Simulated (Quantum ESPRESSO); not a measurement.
## Magnetic state of two Cr on Al sites of AlN, 3.07 Å apart from several starts

Wanted: the moments of two Cr on Al sites of AlN, 3.07 Å apart and the energy of each order that was tried.

Calculated with Quantum ESPRESSO 7.5; PBE with U = 3.5 eV on Cr d (ortho-atomic projectors); plane waves with GBRV 1.5 PBE potentials, no spin-orbit coupling.

### 1. The structure

The cell holds 16 atoms: 2 Cr, 8 N and 6 Al. Cell: a = 6.224 Å, b = 6.224 Å, c = 4.982 Å, α = 90.0°, β = 90.0°, γ = 120.0°. It derives from AlN.

Coordinates:

```cif
data_structure
_symmetry_space_group_name_H-M 'P 1'
_symmetry_Int_Tables_number 1
_cell_length_a 6.2240
_cell_length_b 6.2240
_cell_length_c 4.9820
_cell_angle_alpha 90.000
_cell_angle_beta 90.000
_cell_angle_gamma 120.000
_cell_volume 167.14
loop_
_atom_site_label
_atom_site_type_symbol
_atom_site_fract_x
_atom_site_fract_y
_atom_site_fract_z
_atom_site_occupancy
Cr1 Cr 0.16667 0.33333 0.00000 1
Cr2 Cr 0.33333 0.16667 0.50000 1
N3 N 0.16667 0.33333 0.38200 1
N4 N 0.33333 0.16667 0.88200 1
Al5 Al 0.16667 0.83333 0.00000 1
Al6 Al 0.33333 0.66667 0.50000 1
N7 N 0.16667 0.83333 0.38200 1
N8 N 0.33333 0.66667 0.88200 1
Al9 Al 0.66667 0.33333 0.00000 1
Al10 Al 0.83333 0.16667 0.50000 1
N11 N 0.66667 0.33333 0.38200 1
N12 N 0.83333 0.16667 0.88200 1
Al13 Al 0.66667 0.83333 0.00000 1
Al14 Al 0.83333 0.66667 0.50000 1
N15 N 0.66667 0.83333 0.38200 1
N16 N 0.83333 0.66667 0.88200 1
```

The lattice constants of the host were typed from memory of published values.

### 2. Run 1, typed as ferro ++

The signs are those of the starting moments on the seeded atoms, the atoms that are given a moment.

pw.in reads:

```
&CONTROL
  calculation = 'scf'
  prefix = 'pwscf'
  outdir = './tmp'
  pseudo_dir = './pseudo'
  disk_io = 'nowf'
/
&SYSTEM
  ibrav = 0
  celldm(1) = 8
  nat = 16
  ntyp = 3
  ecutwfc = 40
  ecutrho = 280
  nbnd = 64
  occupations = 'smearing'
  smearing = 'fd'
  degauss = 0.00367493
  nspin = 2
  starting_magnetization(1) = 0.2857
  starting_magnetization(2) = 0
  starting_magnetization(3) = 0
/
&ELECTRONS
  conv_thr = 3.2d-08
  electron_maxstep = 150
  mixing_beta = 0.3
/
ATOMIC_SPECIES
Cr     51.9961 cr_pbe_v1.5.uspp.F.UPF
N      14.0070 n_pbe_v1.2.uspp.F.UPF
Al     26.9815 al_pbe_v1.uspp.F.UPF
CELL_PARAMETERS alat
   1.4702069249588    0.0000000000000    0.0000000000000
  -0.7351034624794    1.2732365191053    0.0000000000000
   0.0000000000000    0.0000000000000    1.1768269441107
ATOMIC_POSITIONS crystal
Cr      0.1666666700    0.3333333300    0.0000000000
Cr      0.3333333300    0.1666666700    0.5000000000
N       0.1666666700    0.3333333300    0.3820000000
N       0.3333333300    0.1666666700    0.8820000000
Al      0.1666666700    0.8333333300    0.0000000000
Al      0.3333333300    0.6666666700    0.5000000000
N       0.1666666700    0.8333333300    0.3820000000
N       0.3333333300    0.6666666700    0.8820000000
Al      0.6666666700    0.3333333300    0.0000000000
Al      0.8333333300    0.1666666700    0.5000000000
N       0.6666666700    0.3333333300    0.3820000000
N       0.8333333300    0.1666666700    0.8820000000
Al      0.6666666700    0.8333333300    0.0000000000
Al      0.8333333300    0.6666666700    0.5000000000
N       0.6666666700    0.8333333300    0.3820000000
N       0.8333333300    0.6666666700    0.8820000000
K_POINTS automatic
5 5 5 0 0 0
HUBBARD {ortho-atomic}
U Cr-3d 3.5000
```

The run is started by

```bash
> OMP_NUM_THREADS=1 mpirun -n 4 pw.x -nk 4 -in pw.in > pw.out
```

Output:

```text
Program PWSCF v.7.5 starts

     Message from routine setup:
     using ibrav=0 with symmetry is DISCOURAGED, use correct ibrav instead

     K-points division:     npool     =       4
     Subspace diagonalization in iterative solution of the eigenvalue problem:

     G-vector sticks info
     --------------------
     sticks:   dense  smooth     PW     G-vecs:    dense   smooth      PW
     Sum        2677    1519    433                89175    38515    5817

     Using Slab Decomposition

     bravais-lattice index     =            0
     lattice parameter (alat)  =       8.0000  a.u.
     unit-cell volume          =    1127.8987 (a.u.)^3
     number of atoms/cell      =           16
     number of atomic types    =            3
     number of electrons       =        86.00
     number of Kohn-Sham states=           64
     kinetic-energy cutoff     =      40.0000  Ry
     charge density cutoff     =     280.0000  Ry
     scf convergence threshold =      3.2E-08
     mixing beta               =       0.3000
     number of iterations used =            8  plain     mixing
     Exchange-correlation= SLA  PW   PBE  PBE
                           (   1   4   3   4   0   0   0)
     Hubbard projectors: ortho-atomic
     Hubbard parameters of DFT+U (Dudarev formulation) in eV:
     U(Cr-3d) =  3.5000

     Internal variables: lda_plus_u =T, lda_plus_u_kind = 0

     Internal variables: orbital_resolved =F, hub_pot_fix =F, apply_U = F

     celldm(1)=   8.000000  celldm(2)=   0.000000  celldm(3)=   0.000000
     celldm(4)=   0.000000  celldm(5)=   0.000000  celldm(6)=   0.000000

     crystal axes: (cart. coord. in units of alat)
               a(1) = (   1.470207   0.000000   0.000000 )
               a(2) = (  -0.735103   1.273237   0.000000 )
               a(3) = (   0.000000   0.000000   1.176827 )

     reciprocal axes: (cart. coord. in units 2 pi/alat)
               b(1) = (  0.680176  0.392700 -0.000000 )
               b(2) = (  0.000000  0.785400  0.000000 )
               b(3) = (  0.000000 -0.000000  0.849743 )

     PseudoPot. # 1 for Cr read from file:
     cr_pbe_v1.5.uspp.F.UPF
     Pseudo is Ultrasoft + core correction, Zval = 14.0
     Generated by new atomic code, or converted to UPF format
     Using radial grid of  857 points,  6 beta functions with:
                l(1) =   0
                l(2) =   0
                l(3) =   1
                l(4) =   1
                l(5) =   2
                l(6) =   2
     Q(r) pseudized with  8 coefficients,  rinner =    0.950   0.950   0.950
                                                       0.950   0.950

     PseudoPot. # 2 for N  read from file:
     n_pbe_v1.2.uspp.F.UPF
     Pseudo is Ultrasoft + core correction, Zval =  5.0
     Generated by new atomic code, or converted to UPF format
     Using radial grid of  729 points,  4 beta functions with:
                l(1) =   0
                l(2) =   0
                l(3) =   1
                l(4) =   1
     Q(r) pseudized with  8 coefficients,  rinner =    0.900   0.900   0.900

     PseudoPot. # 3 for Al read from file:
     al_pbe_v1.uspp.F.UPF
     Pseudo is Ultrasoft + core correction, Zval =  3.0
     Generated by new atomic code, or converted to UPF format
     Using radial grid of  893 points,  3 beta functions with:
                l(1) =   0
                l(2) =   1
                l(3) =   2
     Q(r) pseudized with  8 coefficients,  rinner =    0.900   0.900   0.900
                                                       0.900   0.900

     atomic species   valence    mass     pseudopotential
     Cr               14.00    51.99610     Cr( 1.00)
     N                 5.00    14.00700     N ( 1.00)
     Al                3.00    26.98150     Al( 1.00)

     Starting magnetic structure
     atomic species   magnetization
     Cr              0.286
     N               0.000
     Al              0.000

      4 Sym. Ops. (no inversion) found ( 3 have fractional translation)

   Cartesian axes

     site n.     atom                  positions (alat units)
         1        Cr     tau(   1) = (   0.0000000   0.4244122   0.0000000  )
         2        Cr     tau(   2) = (   0.3675517   0.2122061   0.5884135  )
         3        N      tau(   3) = (   0.0000000   0.4244122   0.4495479  )
         4        N      tau(   4) = (   0.3675517   0.2122061   1.0379614  )
         5        Al     tau(   5) = (  -0.3675517   1.0610304   0.0000000  )
         6        Al     tau(   6) = (  -0.0000000   0.8488244   0.5884135  )
         7        N      tau(   7) = (  -0.3675517   1.0610304   0.4495479  )
         8        N      tau(   8) = (  -0.0000000   0.8488244   1.0379614  )
         9        Al     tau(   9) = (   0.7351035   0.4244122   0.0000000  )
        10        Al     tau(  10) = (   1.1026552   0.2122061   0.5884135  )
        11        N      tau(  11) = (   0.7351035   0.4244122   0.4495479  )
        12        N      tau(  12) = (   1.1026552   0.2122061   1.0379614  )
        13        Al     tau(  13) = (   0.3675517   1.0610304   0.0000000  )
        14        Al     tau(  14) = (   0.7351035   0.8488244   0.5884135  )
        15        N      tau(  15) = (   0.3675517   1.0610304   0.4495479  )
        16        N      tau(  16) = (   0.7351035   0.8488244   1.0379614  )

     number of k points=    27  Fermi-Dirac smearing, width (Ry)=  0.0037
                       cart. coord. in units 2pi/alat
        k(    1) = (   0.0000000   0.0000000   0.0000000), wk =   0.0080000
        k(    2) = (   0.0000000   0.0000000   0.1699485), wk =   0.0160000
        k(    3) = (   0.0000000   0.0000000   0.3398970), wk =   0.0160000
        k(    4) = (   0.0000000   0.1570800   0.0000000), wk =   0.0320000
        k(    5) = (   0.0000000   0.1570800   0.1699485), wk =   0.0640000
        [... 22 further k-points ...]

     Dense  grid:    89175 G-vectors     FFT dimensions: (  64,  64,  54)

     Smooth grid:    38515 G-vectors     FFT dimensions: (  48,  48,  40)

     Check: negative core charge=   -0.000002
     Generating pointlists ...
     new r_m :   0.1842 (alat units)  1.4736 (a.u.) for type    1
     new r_m :   0.1842 (alat units)  1.4736 (a.u.) for type    2
     new r_m :   0.1842 (alat units)  1.4736 (a.u.) for type    3

     Initial potential from superposition of free atoms

     starting charge      83.9851, renormalised to      86.0000

     negative rho (up, down):  1.119E-03 5.855E-04

     STARTING HUBBARD OCCUPATIONS:

     =================== HUBBARD OCCUPATIONS ===================
     ------------------------ ATOM    1 ------------------------
     Tr[ns(  1)] (up, down, total) =   3.40000  0.00000  3.40000
     Atomic magnetic moment for atom   1 =   3.40000
     [... lines left out ...]
     ------------------------ ATOM    2 ------------------------
     Tr[ns(  2)] (up, down, total) =   3.40000  0.00000  3.40000
     Atomic magnetic moment for atom   2 =   3.40000
     [... lines left out ...]
     Number of occupied Hubbard levels =    6.8000

     Atomic wfc used for Hubbard projectors are orthogonalized

     Starting wfcs are   76 randomized atomic wfcs

     Self-consistent Calculation

     iteration #  1     ecut=    40.00 Ry     beta= 0.30
     Davidson diagonalization with overlap
     ethr =  1.00E-02,  avg # of iterations =  3.5

     =================== HUBBARD OCCUPATIONS ===================
     ------------------------ ATOM    1 ------------------------
     Tr[ns(  1)] (up, down, total) =   3.46136  0.40435  3.86571
     Atomic magnetic moment for atom   1 =   3.05701
     [... lines left out ...]
     ------------------------ ATOM    2 ------------------------
     Tr[ns(  2)] (up, down, total) =   3.46136  0.40435  3.86571
     Atomic magnetic moment for atom   2 =   3.05701
     [... lines left out ...]
     Number of occupied Hubbard levels =    7.7314

     negative rho (up, down):  0.000E+00 2.937E-03

     total energy              =    -552.57260224 Ry
     estimated scf accuracy    <       3.88536756 Ry

     total magnetization       =     6.00 Bohr mag/cell
     absolute magnetization    =     6.67 Bohr mag/cell

     iteration #  2     ecut=    40.00 Ry     beta= 0.30
     Davidson diagonalization with overlap
     ethr =  4.52E-03,  avg # of iterations =  2.0

     negative rho (up, down):  0.000E+00 4.385E-03

     total energy              =    -553.04656480 Ry
     estimated scf accuracy    <       0.43870097 Ry

     total magnetization       =     6.00 Bohr mag/cell
     absolute magnetization    =     7.11 Bohr mag/cell

     iteration #  3     ecut=    40.00 Ry     beta= 0.30
     Davidson diagonalization with overlap
     ethr =  5.10E-04,  avg # of iterations =  4.7

     negative rho (up, down):  0.000E+00 5.530E-03

     total energy              =    -553.11531363 Ry
     estimated scf accuracy    <       0.14082163 Ry

     total magnetization       =     6.00 Bohr mag/cell
     absolute magnetization    =     6.89 Bohr mag/cell

     [... further iterations left out ...]

     iteration # 18     ecut=    40.00 Ry     beta= 0.30
     Davidson diagonalization with overlap
     ethr =  1.15E-09,  avg # of iterations =  2.0

     negative rho (up, down):  0.000E+00 7.826E-03

     total energy              =    -553.14410529 Ry
     estimated scf accuracy    <       0.00000040 Ry

     total magnetization       =     6.00 Bohr mag/cell
     absolute magnetization    =     6.87 Bohr mag/cell

     iteration # 19     ecut=    40.00 Ry     beta= 0.30
     Davidson diagonalization with overlap
     ethr =  4.61E-10,  avg # of iterations =  2.0

     negative rho (up, down):  0.000E+00 7.827E-03

     total energy              =    -553.14410601 Ry
     estimated scf accuracy    <       0.00000012 Ry

     total magnetization       =     6.00 Bohr mag/cell
     absolute magnetization    =     6.86 Bohr mag/cell

     iteration # 20     ecut=    40.00 Ry     beta= 0.30
     Davidson diagonalization with overlap
     ethr =  1.35E-10,  avg # of iterations =  2.1

     negative rho (up, down):  0.000E+00 7.827E-03

     total energy              =    -553.14410622 Ry
     estimated scf accuracy    <       0.00000004 Ry

     total magnetization       =     6.00 Bohr mag/cell
     absolute magnetization    =     6.86 Bohr mag/cell

     iteration # 21     ecut=    40.00 Ry     beta= 0.30
     Davidson diagonalization with overlap
     ethr =  4.74E-11,  avg # of iterations =  2.2

     negative rho (up, down):  0.000E+00 7.827E-03

     Magnetic moment per site  (integrated on atomic sphere of radius R)
     atom   1 (R=0.184)  charge= 10.7281  magn=  2.3451
     atom   2 (R=0.184)  charge= 10.7281  magn=  2.3451
     atom   3 (R=0.184)  charge=  4.1684  magn= -0.1071
     atom   4 (R=0.184)  charge=  4.1684  magn= -0.1071
     atom   5 (R=0.184)  charge=  0.4636  magn=  0.0102
     atom   6 (R=0.184)  charge=  0.4636  magn=  0.0102
     atom   7 (R=0.184)  charge=  4.1800  magn= -0.0211
     atom   8 (R=0.184)  charge=  4.1800  magn= -0.0211
     atom   9 (R=0.184)  charge=  0.4636  magn=  0.0102
     atom  10 (R=0.184)  charge=  0.4636  magn=  0.0102
     atom  11 (R=0.184)  charge=  4.1800  magn= -0.0211
     atom  12 (R=0.184)  charge=  4.1800  magn= -0.0211
     atom  13 (R=0.184)  charge=  0.4641  magn=  0.0053
     atom  14 (R=0.184)  charge=  0.4641  magn=  0.0053
     atom  15 (R=0.184)  charge=  4.1805  magn=  0.0025
     atom  16 (R=0.184)  charge=  4.1805  magn=  0.0025

     End of self-consistent calculation

     =================== HUBBARD OCCUPATIONS ===================
     ------------------------ ATOM    1 ------------------------
     Tr[ns(  1)] (up, down, total) =   3.65014  0.65158  4.30173
     Atomic magnetic moment for atom   1 =   2.99856
     [... lines left out ...]
     ------------------------ ATOM    2 ------------------------
     Tr[ns(  2)] (up, down, total) =   3.65014  0.65158  4.30173
     Atomic magnetic moment for atom   2 =   2.99856
     [... lines left out ...]
     Number of occupied Hubbard levels =    8.6035

     [... lines left out ...]
     the Fermi energy is    10.9567 ev

!    total energy              =    -553.14410633 Ry
     estimated scf accuracy    <       0.00000001 Ry
     smearing contrib. (-TS)   =      -0.00063904 Ry
     internal energy E=F+TS    =    -553.14346729 Ry

     The total energy is F=E-TS. E is the sum of the following terms:
     one-electron contribution =    -285.15225832 Ry
     hartree contribution      =     189.83937654 Ry
     xc contribution           =    -115.60055233 Ry
     ewald contribution        =    -342.54737013 Ry
     Hubbard energy            =       0.31733696 Ry

     total magnetization       =     6.00 Bohr mag/cell
     absolute magnetization    =     6.86 Bohr mag/cell

     convergence has been achieved in  21 iterations

=------------------------------------------------------------------------------=
   JOB DONE.
=------------------------------------------------------------------------------=
```

Run time: 2.2 min. Hardware: 4 MPI ranks of Intel Xeon at 2.60GHz (Ice Lake), shared host; peak memory 1.1 GiB.

Spin moment in the atom's sphere by atom:

| atom | spin moment in the atom's sphere (μB) |
| --- | --- |
| Cr1 | 2.35 |
| Cr2 | 2.35 |
| N3 | -0.11 |
| N4 | -0.11 |
| Al5 | 0.01 |
| Al6 | 0.01 |
| N7 | -0.02 |
| N8 | -0.02 |
| Al9 | 0.01 |
| Al10 | 0.01 |
| N11 | -0.02 |
| N12 | -0.02 |
| Al13 | 0.01 |
| Al14 | 0.01 |
| N15 | 0.00 |
| N16 | 0.00 |

Numbers from this step:

```yaml
smearing_term_ts: 0.008695 eV
magnetization: 6 μB
absolute_magnetization: 6.864 μB
final_state: ferromagnetic
```

Spin density in the ac plane at fractional y = 0.167, with atoms of Cr and N and Al within 0.2 Å of it.

Ten even steps from '_' (-0.2 e/Å³) to '@' (3.1 e/Å³), each cell a mean:
```
__..______________________________
__________________________________
__________________________________
__________________________________
________........__________________
________::####::__________________
________--@@@@::__________________
________::====..__________________
__________....____________________
__________________________________
__________________________________
__________________________________
__________________________________
```
Columns run along a (6.2 Å), rows up along c (5.0 Å). Atoms in or near the plane, at fractional coordinates: Cr at (0.33, 0.50), N at (0.33, 0.88), Al at (0.83, 0.50), N at (0.83, 0.88).

Valence density in the ac plane at fractional y = 0.167, with atoms of Cr and N and Al within 0.2 Å of it. It is the smooth field of the valence electrons, not physical close to the nuclei.

Values in e/Å³, 7 rows by 16 columns, each cell a mean:
```
 0  0  0  1  2  3  3  1  0  0  0  1  2  3  3  1
 0  0  0  0  1  2  1  1  0  0  0  0  1  2  1  1
 0  0  0  0  2  5  3  1  0  0  0  0  0  0  0  0
 0  0  0  1  8 11 10  1  0  0  0  0  0  1  0  0
 0  0  0  0  1  2  1  0  0  0  0  0  0  0  0  0
 0  0  0  0  0  0  0  0  0  0  0  0  0  0  0  0
 0  0  0  0  1  1  1  0  0  0  0  0  1  1  1  0
```
Columns run along a (6.2 Å), rows up along c (5.0 Å). Atoms in or near the plane, at fractional coordinates: Cr at (0.33, 0.50), N at (0.33, 0.88), Al at (0.83, 0.50), N at (0.83, 0.88).

(Part 1 of 2 ends here.)

[Logs and program files are shortened in this print: banners, set-up blocks, solver, clock and traceback lines can be left out without a mark of their own.]

[Logs are printed without paths, hosts, clocks, repeated set-up lines and the standing remarks that a program may print on its own settings, such as how far it seeks lower states.]

[Hosts, paths, dates, database ids (printed as entryN), source tags and the programs' standing remarks are cut or masked in the printed files.]

[Where a cell is said to come from a database of computed structures, the database is the Materials Project.]
